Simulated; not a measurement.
**Band gap of Al2Se3 (alpha (ferroelectric) quintuple layer) from density functionals to GW**

Aim: the gap of Al2Se3 (alpha (ferroelectric) quintuple layer) at several levels of theory on one structure, with the time that each takes.

Main program and level: unnamed code; density functionals, hybrids and G0W0, plane waves, PAW.

Report form: the programs' logs are mostly left out.

In doubt: masses and optical values from hybrid runs of this build are listed as unsure (step 7), which bears on the screening that GW takes from such a start.

## 1. Set-up

The cell holds 5 atoms: 3 Se and 2 Al. Cell: a = 3.790 Å, b = 3.790 Å, c = 35.700 Å, α = 90.0°, β = 90.0°, γ = 120.0°. Vacuum lies along c.

The structure was relaxed with PBE. The runs that relaxed it are not among those shown. The Coulomb interaction is cut off across the vacuum.

## 2. PBE on the 6×6×1 mesh

Levels along a band path, at the cheap level, show where the edges lie and whether the meshes to come will hold them.

This step: DFT, PBE, plane waves, PAW; PAW set soft_1.

File input.yaml:

```yaml
crystal:
  lattice:
    - [3.7897032775, 0.0, 0.0]
    - [-1.8948516388, 3.2819793111, 0.0]
    - [0.0, 0.0, 35.7]
  atoms:
    - { symbol: Se, position: [0.0, 0.0, 0.587686756] }
    - { symbol: Al, position: [0.3333333333, 0.6666666667, 0.5559933346] }
    - { symbol: Se, position: [0.3333333333, 0.6666666667, 0.490792555] }
    - { symbol: Al, position: [0.6666666667, 0.3333333333, 0.4464901811] }
    - { symbol: Se, position: [0.0, 0.0, 0.412313244] }
  periodic: [true, true, false]
kpoints:
  mp_grid: { grid: [6, 6, 1] }
  band_path:
    path:
      - [0, 0, 0]
      - [0.5, 0, 0]
      - [0.3333333333333, 0.3333333333333, 0]
      - [0, 0, 0]
    npoints: 10
hamiltonian:
  xc: pbe
  pseudopotentials: { kind: paw, paw: { folder: soft_1 } }
scf:
  occupations: { method: fermi_dirac, width: 0.02 }
  n_extra_bands: 5
output:
  eigenvalues: true
  forces: true
  stress: true
  write_density: true
  write_potential: true
  elf: true
  volumetric_format: npy
```

Run with:

```bash
$ dft run input.yaml --threads 4 --pin off --max-ram 17510MiB --backend cpu --events-out ev --progress --plain --runs-dir out
```

The job ended after 8.6 s (4 threads of Arm Neoverse V1, shared host; peak memory 0.8 GiB).

This step gave:

```
filled bands                    : 27
gap                             : 1.690 eV
valence top at                  : k = (0.100, 0.000, 0.000)
conduction bottom at            : M
least direct gap                : 1.806 eV
cell height                     : 35.7 Å
thickness between outer atoms   : 6.261 Å
ionisation potential (top face) : 4.751 eV
electron affinity (top face)    : 3.061 eV
```

The gap is indirect, with the least direct gap 0.12 eV higher.

## 3. PBE+SOC on the 9×9×1 mesh

Spin-orbit coupling can split or shift the edges; a non-collinear run measures by how much.

This step: DFT, PBE with spin-orbit coupling, plane waves, PAW; PAW set soft_1.

input.yaml: that of step 2 with these lines changed.

```diff
@@ -13,3 +13,3 @@
 kpoints:
-  mp_grid: { grid: [6, 6, 1] }
+  mp_grid: { grid: [9, 9, 1] }
   band_path:
@@ -23,6 +23,9 @@
   xc: pbe
-  pseudopotentials: { kind: paw, paw: { folder: soft_1 } }
+  pseudopotentials: { kind: paw_fr, paw: { folder: soft_1 } }
 scf:
-  occupations: { method: fermi_dirac, width: 0.02 }
-  n_extra_bands: 5
+  occupations: { method: fixed }
+  n_extra_bands: 10
+magnetization:
+  noncollinear: true
+  spin_orbit: true
 output:
@@ -31,5 +34 @@
   stress: true
-  write_density: true
-  write_potential: true
-  elf: true
-  volumetric_format: npy
```

Run time: 87 s. Hardware: 4 threads; peak memory 2.4 GiB.

This step gave:

```yaml
filled_bands: 54
gap: 1.639 eV
valence_top_at: Γ
conduction_bottom_at: M
least_direct_gap: 1.685 eV
cell_height: 35.7 Å
thickness_between_outer_atoms: 6.261 Å
ionisation_potential_top_face: 4.703 eV
electron_affinity_top_face: 3.064 eV
```

The gap stands −0.05 eV against PBE.

## 4. HSE06 on the 6×6×1 mesh

HSE06 mixes in a quarter of exact exchange at short range. Exchange couples all pairs of k points, which makes a full band path dear, so levels are read on the mesh and at chosen points.

This step: DFT, HSE06, plane waves, PAW; PAW set soft_1.

File input.yaml:

```yaml
crystal:
  lattice:
    - [3.7897032775, 0.0, 0.0]
    - [-1.8948516388, 3.2819793111, 0.0]
    - [0.0, 0.0, 35.7]
  atoms:
    - { symbol: Se, position: [0.0, 0.0, 0.587686756] }
    - { symbol: Al, position: [0.3333333333, 0.6666666667, 0.5559933346] }
    - { symbol: Se, position: [0.3333333333, 0.6666666667, 0.490792555] }
    - { symbol: Al, position: [0.6666666667, 0.3333333333, 0.4464901811] }
    - { symbol: Se, position: [0.0, 0.0, 0.412313244] }
  periodic: [true, true, false]
kpoints:
  mp_grid: { grid: [6, 6, 1] }
  band_path:
    path:
      - [0.0, 0.0, 0.0]
      - [0.5, 0.0, 0.0]
      - [0.3333333333, 0.3333333333, 0.0]
      - [0.1, 0.0, 0.0]
    npoints: 1
hamiltonian:
  xc: hse06
  pseudopotentials: { kind: paw, paw: { folder: soft_1 } }
scf:
  occupations: { method: fixed }
  n_extra_bands: 5
  convergence: { dr2_threshold: 1.0e-10 }
output:
  eigenvalues: true
  write_density: true
  write_potential: true
  elf: true
  volumetric_format: npy
```

Wall time 2.6 min (4 threads); peak memory 6.5 GiB; 9.8 min of CPU time.

Numbers from this step:

| Quantity | Value |
| --- | --- |
| gap | 2.399 eV |
| valence top at | k = (0.100, 0.000, 0.000) |
| conduction bottom at | M |
| least direct gap | 2.610 eV |
| ionisation potential (top face) | 5.199 eV |
| electron affinity (top face) | 2.800 eV |

The gap stands +0.71 eV against PBE.

## 5. PBE0 on the 6×6×1 mesh

PBE0 differs from HSE06 by long-range exchange, so the pair shows what that tail is worth.

This step: DFT, PBE0, plane waves, PAW; PAW set soft_1.

input.yaml: that of step 4 with these lines changed.

```diff
@@ -22,3 +22,3 @@
 hamiltonian:
-  xc: hse06
+  xc: pbe0
   pseudopotentials: { kind: paw, paw: { folder: soft_1 } }
@@ -27,8 +27,3 @@
   n_extra_bands: 5
-  convergence: { dr2_threshold: 1.0e-10 }
 output:
   eigenvalues: true
-  write_density: true
-  write_potential: true
-  elf: true
-  volumetric_format: npy
```

It took 2.4 min on 4 threads; peak memory 6.5 GiB.

This step gave:

* gap: 3.075 eV
* valence top at: k = (0.100, 0.000, 0.000)
* conduction bottom at: M
* least direct gap: 3.271 eV
* ionisation potential (top face): 5.532 eV
* electron affinity (top face): 2.457 eV

The gap stands +1.39 eV against PBE.

## 6. G0W0@PBE, 6×6×1 mesh, 528 empty bands, screening to 65 eV, PAW set soft_1 files

G0W0 replaces the xc potential by the self-energy, built once from these orbitals. Only a window of levels is corrected, while the sums run over the empty bands that the input names. This step takes PAW set soft_1 files.

This step: G0W0 on PBE, plane waves, PAW; PAW set soft_1.

input.yaml: that of step 5 with these lines changed.

```diff
@@ -14,11 +14,4 @@
   mp_grid: { grid: [6, 6, 1] }
-  band_path:
-    path:
-      - [0.0, 0.0, 0.0]
-      - [0.5, 0.0, 0.0]
-      - [0.3333333333, 0.3333333333, 0.0]
-      - [0.1, 0.0, 0.0]
-    npoints: 1
 hamiltonian:
-  xc: pbe0
+  xc: pbe
   pseudopotentials: { kind: paw, paw: { folder: soft_1 } }
@@ -26,4 +19,8 @@
   occupations: { method: fixed }
-  n_extra_bands: 5
-output:
-  eigenvalues: true
+  convergence: { dr2_threshold: 1.0e-10 }
+gw:
+  n_empty_bands: 528
+  ecut_chi: 65.0
+  qp_bands: [v2, c2]
+  qp_kpoints: band_edges
+  screening: { model: contour_deformation }
```

Run time: 9.8 min. Hardware: 4 threads; peak memory 6.3 GiB.

Numbers from this step:

```yaml
bands_summed: 555
plane_waves_in_the_screening_matrix: 557
g0w0_gap_on_the_mesh: 2.928 eV
k_of_the_valence_top: 0, 0.1667, 0
k_of_the_conduction_bottom: 0, -0.5, 0
starting_gap_on_the_mesh: 1.702 eV
least_direct_g0w0_gap_on_the_computed_points: 3.226 eV
```

The gap on the mesh goes from 1.70 eV to 2.93 eV, a correction of +1.23 eV. Between the two edge states, bare exchange in place of the xc potential would open the gap by 6.26 eV, and correlation takes back 5.03 eV.

## 7. G0W0@HSE06, 6×6×1 mesh, 245 empty bands, screening to 39 eV, PAW set soft_1 files

One-shot GW remembers its start. Another functional's orbitals and levels show by how much. Bands and cutoff are not those of the step before, so part of the change comes from them.

This step: G0W0 on HSE06, plane waves, PAW; PAW set soft_1.

input.yaml: that of step 6 with these lines changed.

```diff
@@ -15,3 +15,3 @@
 hamiltonian:
-  xc: pbe
+  xc: hse06
   pseudopotentials: { kind: paw, paw: { folder: soft_1 } }
@@ -19,6 +19,5 @@
   occupations: { method: fixed }
-  convergence: { dr2_threshold: 1.0e-10 }
 gw:
-  n_empty_bands: 528
-  ecut_chi: 65.0
+  n_empty_bands: 245
+  ecut_chi: 39.0
   qp_bands: [v2, c2]
```

It took 8.1 min on 4 threads; peak memory 6.5 GiB; 31 min of CPU time.

Numbers from this step:

```
bands summed                                 : 272
plane waves in the screening matrix          : 211
G0W0 gap on the mesh                         : 3.111 eV
k of the valence top                         : 0, 0.1667, 0
k of the conduction bottom                   : 0, -0.5, 0
starting gap on the mesh                     : 2.417 eV
least direct G0W0 gap on the computed points : 3.453 eV
```

Against the run with 6×6×1 mesh, 528 empty bands, screening to 65 eV, PAW set soft_1 files on PBE, the gap moves by +0.18 eV, while the start moved by +0.71 eV.

## 8. All levels together

Times are wall times on 4 threads of Arm Neoverse V1, shared host, good to a factor of about two. G0W0 rows are gaps on the mesh, lowered by the amount that the mesh misses the start's edges, a rough step that assumes the same correction there, and left as they are where G0W0 moved an edge. Each GW time includes its own self-consistent start, and the row with a band path holds that path's cost.

| level | mesh | empty bands, cutoff | gap (eV) | least direct gap (eV) | time |
| --- | --- | --- | --- | --- | --- |
| PBE | 6×6×1 | - | 1.69 | 1.81 | 8.6 s |
| PBE+SOC | 9×9×1 | - | 1.64 | 1.69 | 87 s |
| HSE06 | 6×6×1 | - | 2.40 | 2.61 | 2.6 min |
| PBE0 | 6×6×1 | - | 3.08 | 3.27 | 2.4 min |
| G0W0@PBE | 6×6×1 | 528, 65 eV | 2.92 | - | 9.8 min |
| G0W0@HSE06 | 6×6×1 | 245, 39 eV | 3.09 | - | 8.1 min |

## 9. Outcome

```yaml
pbe: 1.69 eV
pbe_soc: 1.64 eV
hse06: 2.40 eV
pbe0: 3.08 eV
g0w0_pbe: 2.92 eV (555 bands)
g0w0_hse06: 3.09 eV (272 bands)
how_g0w0_is_read: gap on the mesh, lowered by the amount that the mesh misses the start's edges, a rough step that assumes the same correction there
known_limits: not at the basis limit; coarse mesh for a sheet; no spin-orbit coupling
```

**Reading.** The lowest rung within 0.25 eV of G0W0@PBE is PBE0 (3.08 eV). Of the functionals, PBE0 lies nearest G0W0@PBE (+0.16 eV), at 0.24 times its time. The G0W0 values span 0.18 eV over their starting points, which themselves span 0.71 eV; the highest and lowest are at different counts of bands, so the spread is not like for like. PBE0 lies 0.68 eV above HSE06, from the long-range exchange that HSE06 screens away. Spin-orbit coupling changes the PBE gap by −0.05 eV; only rows marked SOC hold it. The G0W0 rows differ in bands and cutoff, so their differences hold a basis part of either sign. Bands and cutoff are finite, so the gap is not at the basis limit. The miss can reach some tenths of an eV and take either sign; the mesh is an error of its own. Mesh or cutoff lie under what a gap needs, so these runs test behaviour and cost; their gaps are not to be quoted. The mesh in the plane is coarse for a sheet; gap and any exciton binding can still move on denser ones.

[Paths, hosts, dates, memory and timing lines, banners, echoed tables and standing remarks are left out of the program output.]

[Logs are printed without paths, hosts, clocks, repeated set-up lines and the standing remarks that a program may print on its own settings, such as how far it seeks lower states.]

[Runs of the session that timed out or met a known fault of the program may be left out.]

[Cells called generated may have been cut or substituted from an entry of the Crystallography Open Database or the Materials Project.]

[Hosts, paths, dates, database ids (printed as entryN), source tags and the programs' standing remarks are cut or masked in the printed files.]
